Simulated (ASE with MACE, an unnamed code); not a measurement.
**A faulty run on liquid TeO2 at 1050 K (96 atoms)**

Program: the unnamed code. The cell: 64 O and 32 Te.

input.yaml reads:

```yaml
crystal:
  lattice:
    - [11.89805, 0.0, 0.0]
    - [0.0, 11.89805, 0.0]
    - [0.0, 0.0, 11.89805]
  atoms:
    - { symbol: O, position: [0.91908, 0.66386, 0.2045] }
    - { symbol: O, position: [0.82183, 0.79458, 0.45972] }
    - { symbol: O, position: [0.04665, 0.97588, 0.60853] }
    - { symbol: O, position: [0.74558, 0.02623, 0.96342] }
    - { symbol: O, position: [0.34521, 0.54294, 0.60295] }
    - { symbol: O, position: [0.8438, 0.00251, 0.17252] }
    - { symbol: O, position: [0.18858, 0.14794, 0.34178] }
    - { symbol: O, position: [0.27587, 0.31, 0.70635] }
    - { symbol: O, position: [0.75926, 0.8147, 0.09208] }
    - { symbol: O, position: [0.48437, 0.45762, 0.28508] }
    - { symbol: O, position: [0.31113, 0.51565, 0.36976] }
    - { symbol: O, position: [0.12435, 0.31486, 0.17343] }
    - { symbol: O, position: [0.27081, 0.84604, 0.00328] }
    - { symbol: O, position: [0.95161, 0.79663, 0.68754] }
    - { symbol: O, position: [0.48931, 0.24712, 0.12414] }
    - { symbol: O, position: [0.36775, 0.30852, 0.48215] }
    - { symbol: O, position: [0.6009, 0.66074, 0.53124] }
    - { symbol: O, position: [0.67396, 0.95196, 0.28418] }
    [... 72 atom lines left out ...]
    - { symbol: Te, position: [0.90846, 0.35567, 0.19272] }
    - { symbol: Te, position: [0.53675, 0.01876, 0.38562] }
    - { symbol: Te, position: [0.74678, 0.17527, 0.39712] }
    - { symbol: Te, position: [0.6613, 0.93099, 0.10658] }
    - { symbol: Te, position: [0.10086, 0.86343, 0.74341] }
    - { symbol: Te, position: [0.79916, 0.6231, 0.0815] }
kpoints:
  mp_grid: { grid: [1, 1, 1] }
hamiltonian:
  xc: pbe
scf:
  occupations: { method: gaussian, width: 0.025 }
  eigensolver: { kind: { support_functions: { accuracy: medium, spacing: 0.45 } } }
  max_iter: 60
output:
  forces: true
```

Started as:

```
$ dft run input.yaml --threads 4 --pin off --max-ram 15872MiB --backend cpu --events-out ev --progress --plain --runs-dir out
```

Numbers of over 12 decimals in the logs are rounded to 6 here.

What it wrote:

```text
Warning: scf.eigensolver.kind.support_functions: disabling space-group detection — the functions' gradient is summed over unrotated k-points, so no spatial operation reduces the k-mesh or symmetrises the density; time reversal is kept, so that k and −k are solved as one point where they differ and the mesh holds both, and exact exchange and, on two spinor components, a DFT+U term hold to it where the run has them: [...]
Warning: basis.ecutwfc = 464 eV, auto-derived: no grid that the accuracy of the support functions lays serves the files at the lower one that their records recommend; a deck with other species or settings can derive another value
settings of this run that can trade accuracy for cost: scf.eigensolver.kind.support_functions [...]
Engine: dft, aarch64-unknown-linux-gnu
Pseudopotentials: kind: paw
Pseudopotential: O, paw, valence charge 6, recommended cutoff 420 eV (normal), O.paw
Pseudopotential: Te, paw, valence charge 16, recommended cutoff 420 eV (normal), Te.paw
[... 5 lines on functional and potentials left out ...]
Crystal: 96 atoms, lattice volume = 1684.331 Å³
Basis set: ecut = 464 eV, 38161 PW (Γ), exchange–correlation on 180×180×180 points (8 copies of the dense FFT grid, shifted against one another)
Bands: 538, of which v1, the nominal top of the filled ones, is band 448 counted from 1 (447 counted from 0)
Symmetry: 1 space group operations
k-points: 1
[... 5 lines on functional and potentials left out ...]
Initial density: superposition of atomic densities (chi_scale 0.1, normalization cell, long waves kept (reshape's long-wave potential 0.38 eV rms))
Initial wavefunctions: pseudopotential atomic-orbital guess
Functional: x = pbe(κ = 0.804, μ = 0.219515), c = pbe(β = 0.066725)
SCF iter   1: F=—  HF=-259282.084797 eV  |F-HF|=—  |Δ(HF+E_count)|=         —  Δρ=8.68e-2  dr2=1.35e2  ethr=1.00e-1
preconditioner: auto → Resta (q_TF=auto, 2.456 Å⁻¹)  ε∞=13.9  [insulator: Δε(μ)=0.178 eV  Ē_g=12.095 eV  σ=0.025 eV  W_gap=1.00  n_scr=436 (ndim 8)  ℏωp=21.7 eV  f_vac=0.128  D(μ)=0.00/eV (n_scr^D=0)  ε∞_Penn≈4.2]
SCF iter   2: F=—  HF=-259410.283166 eV  |F-HF|=—  |Δ(HF+E_count)|=    1.28e2  Δρ=9.07e-2  dr2=1.54e2  ethr=1.51e-2
SCF iter   3: F=—  HF=-259431.575521 eV  |F-HF|=—  |Δ(HF+E_count)|=    2.13e1  Δρ=1.16e-1  dr2=3.99e2  ethr=1.51e-2  κ⁻¹=1.0e0(r=1)
SCF iter   4: F=—  HF=-259394.012431 eV  |F-HF|=—  |Δ(HF+E_count)|=    3.76e1  Δρ=2.23e-2  dr2=9.23e0  ethr=1.51e-2  κ⁻¹=8.1e-2(r=2)
SCF iter   5: F=—  HF=-259395.254912 eV  |F-HF|=—  |Δ(HF+E_count)|=    1.24e0  Δρ=1.12e-2  dr2=2.90e0  ethr=1.03e-3  κ⁻¹=6.0e-3(r=3)
preconditioner: auto → Resta (q_TF=auto, 2.456 Å⁻¹)  ε∞=8.2  [metal: Δε(μ)=0.017 eV  Ē_g=11.437 eV  σ=0.025 eV  W_gap=0.37  n_scr=436 (ndim 8)  ℏωp=21.7 eV  f_vac=0.150  D(μ)=80.43/eV (n_scr^D=738)  ε∞_Penn≈4.6]
SCF iter   6: F=—  HF=-259395.469934 eV  |F-HF|=—  |Δ(HF+E_count)|=   2.15e-1  Δρ=6.20e-3  dr2=1.48e0  ethr=3.23e-4  κ⁻¹=1.7e-3(r=4)
SCF iter   7: F=—  HF=-259395.513943 eV  |F-HF|=—  |Δ(HF+E_count)|=   4.40e-2  Δρ=3.62e-3  dr2=6.04e-1  ethr=1.65e-4  κ⁻¹=8.8e-4(r=5)
SCF iter   8: F=—  HF=-259395.546912 eV  |F-HF|=—  |Δ(HF+E_count)|=   3.30e-2  Δρ=2.09e-3  dr2=2.11e-1  ethr=6.75e-5  κ⁻¹=3.7e-4(r=6)
SCF iter   9: F=—  HF=-259395.565020 eV  |F-HF|=—  |Δ(HF+E_count)|=   1.81e-2  Δρ=1.25e-3  dr2=9.14e-2  ethr=2.35e-5  κ⁻¹=9.8e-5(r=7)
SCF iter  10: F=—  HF=-259395.577807 eV  |F-HF|=—  |Δ(HF+E_count)|=   1.28e-2  Δρ=9.54e-4  dr2=3.03e-2  ethr=1.02e-5  κ⁻¹=3.6e-5(r=7)
[...]
SCF iter  14: F=—  HF=-259395.608828 eV  |F-HF|=—  |Δ(HF+E_count)|=   5.62e-3  Δρ=1.93e-4  dr2=2.86e-3  ethr=5.33e-7  κ⁻¹=4.4e-4(r=7)
SCF iter  15: F=—  HF=-259395.613462 eV  |F-HF|=—  |Δ(HF+E_count)|=   4.63e-3  Δρ=1.65e-4  dr2=1.98e-3  ethr=3.20e-7  κ⁻¹=5.8e-4(r=7)
SCF iter  16: F=—  HF=-259395.617420 eV  |F-HF|=—  |Δ(HF+E_count)|=   3.96e-3  Δρ=1.14e-4  dr2=9.36e-4  ethr=2.21e-7  κ⁻¹=8.7e-4(r=7)
SCF iter  17: F=—  HF=-259395.620861 eV  |F-HF|=—  |Δ(HF+E_count)|=   3.44e-3  Δρ=6.24e-5  dr2=2.25e-4  ethr=1.04e-7  κ⁻¹=5.3e-4(r=7)
SCF iter  18: F=—  HF=-259395.623893 eV  |F-HF|=—  |Δ(HF+E_count)|=   3.03e-3  Δρ=5.03e-5  dr2=6.58e-5  ethr=2.51e-8  κ⁻¹=6.5e-4(r=7)
SCF iter  19: F=—  HF=-259395.626576 eV  |F-HF|=—  |Δ(HF+E_count)|=   2.68e-3  Δρ=1.48e-5  dr2=1.21e-5  ethr=7.34e-9  κ⁻¹=2.4e-4(r=7)
SCF iter  20: F=—  HF=-259395.628982 eV  |F-HF|=—  |Δ(HF+E_count)|=   2.41e-3  Δρ=1.42e-5  dr2=8.43e-6  ethr=1.35e-9  κ⁻¹=4.9e-4(r=7)
SCF iter  21: F=—  HF=-259395.628982 eV  |F-HF|=—  |Δ(HF+E_count)|=   1.26e-8  Δρ=8.55e-6  dr2=4.11e-6  ethr=9.41e-10  κ⁻¹=4.3e-4(r=7)
SCF iter  22: F=—  HF=-259395.628982 eV  |F-HF|=—  |Δ(HF+E_count)|=   2.16e-7  Δρ=7.29e-6  dr2=2.67e-6  ethr=4.59e-10  κ⁻¹=1.6e-4(r=7)
SCF iter  23: F=-259395.628981 eV  HF=-259395.628982 eV  |F-HF|=5.61e-7  |Δ(HF+E_count)|=   7.19e-8  Δρ=3.78e-6  dr2=7.30e-7  ethr=2.97e-10
SCF 1 converged in 23 iterations: F = -259395.700968 eV  dr2 = 7.30e-7
[...]
SCF converged after 23 iterations
Stability not checked: this state was not tested for a lower state beside it, because the mixer in use, unlike msr1, does not test its closes by its own steps (another_mixer; see scf.mixing.algorithm and scf.lower_state_search)
Free energy (F): -259395.700968 eV
Harris-Foulkes:  -259395.700969 eV  (|F-HF|=5.61e-7)
Internal energy: -259395.671750 eV  (E = F + TS)
E sigma→0 (E₀):  -259395.686359 eV
Entropy (-TS):   -0.029218 eV (-0.304 meV/atom)
Fermi energy:    7.465512 eV
--- Per-component energies (eV) ---
  E_band       = -11051.360146
  E_kinetic    = 18416.097064
  E_local      = -78324.422214  (includes V_loc(G=0)·N_el)
  E_nonlocal   = -8000.685126
  E_softening  = -24.199288  (part of E_nonlocal)
  E_grid_corr  = -171.758058  (part of E_nonlocal)
  E_hartree    = 40478.981834
  E_xc         = -9045.275591
  E_vxc        = -9784.890083  (∫ρ·V_xc dr)
  E_paw        = -158965.994280  (= ΣΔE_a)
  E_vpaw       = -14315.510522  (= ΣTr[D̂ρ^β])
  E_aug_tail   = 0.089558  (compensation charges beyond the density's cutoff)
  E_ewald      = -63954.391008
  E_smearing   = -0.029218  (= −TS)
  E_closure    = 0.000000  (closes the sum)
  E_support_correction = -0.071987  (second-order, or where that is not computed along the SCF)
  E_support_correction_error = 7.2e-3  (of E_support_correction; not in F)
  Σ components = -259395.700968   (vs F -259395.700968, Δ=0.00e0)
--- Forces (eV/Å), atoms counted from 1 ---
  atom   1  O     -2.46311425    -2.37974510     3.01540471
  atom   2  O     -3.01745383    -3.46834023    -2.98655150
  atom   3  O      4.00126479     3.80793315     3.26550080
  atom   4  O      0.45998426    -3.49214662    -3.11681981
  atom   5  O      3.49886408     3.08745097     0.92924549
  atom   6  O      1.73807316     2.34326869     1.04045374
  atom   7  O     -0.91602516     1.78461727     3.72614115
  atom   8  O      3.08981902     2.74546770     4.07376728
  atom   9  O     -2.42077381    -1.10117536    -4.03120183
  atom  10  O     -0.50601721    -3.35258856    -0.46237389
  atom  11  O      2.21254201    -0.68940841     1.22506868
  atom  12  O     -2.66014726    -0.01125252     3.78939859
  atom  13  O      2.60632610     2.58733375     2.12793112
  atom  14  O     -1.21151035    -2.91617588    -1.01629778
[...]
atom  95  Te     1.44555030    -0.96645877     0.87638021
  atom  96  Te    -0.05017501     0.23381680    -2.11230570
  max |Σ_I F_I| component: 2.62e1 eV/Å
--- Band table (eV) ---
  k-point 0: bands = ["-33.4221", "-33.4186", "-33.3330", "-33.3218", [... 444 levels ...], "7.4751", "7.4936", "7.7470", "7.9097", "7.9839", "8.0773", "8.1462", "8.2380", "8.2882", "8.3635", "8.4542", "8.5160"]
  guard bands above this table: 78 of the run's 538 bands (output.publish_guard_bands: true publishes all)
settings of this run that can trade accuracy for cost: scf.eigensolver.kind.support_functions [...]
```

Run time: 90 s. Hardware: 4 threads of Arm Neoverse V1, shared host; peak memory 2.1 GiB.

Against a sound run (Kohn-Sham DFT, PBE, PAW (set soft_2), plane waves):

- r.m.s. difference of force components: 1819 meV/Å
- longest difference of force vectors: 5426 meV/Å
- force difference over r.m.s. force: 176.3 %
- energy difference: 1912 meV/atom

What is at fault here, and what would mend it?

A grid far too coarse: support_functions.accuracy = "medium" and support_functions.spacing = 0.45.

The fix is to leave the spacing at the level's default.

The run converged all the same, so the exit status doesn't show the fault.

[Logs are printed without paths, hosts, clocks, repeated set-up lines and the standing remarks that a program may print on its own settings, such as how far it seeks lower states.]

[Hosts, paths, dates, database ids (printed as entryN), source tags and the programs' standing remarks are cut or masked in the printed files.]
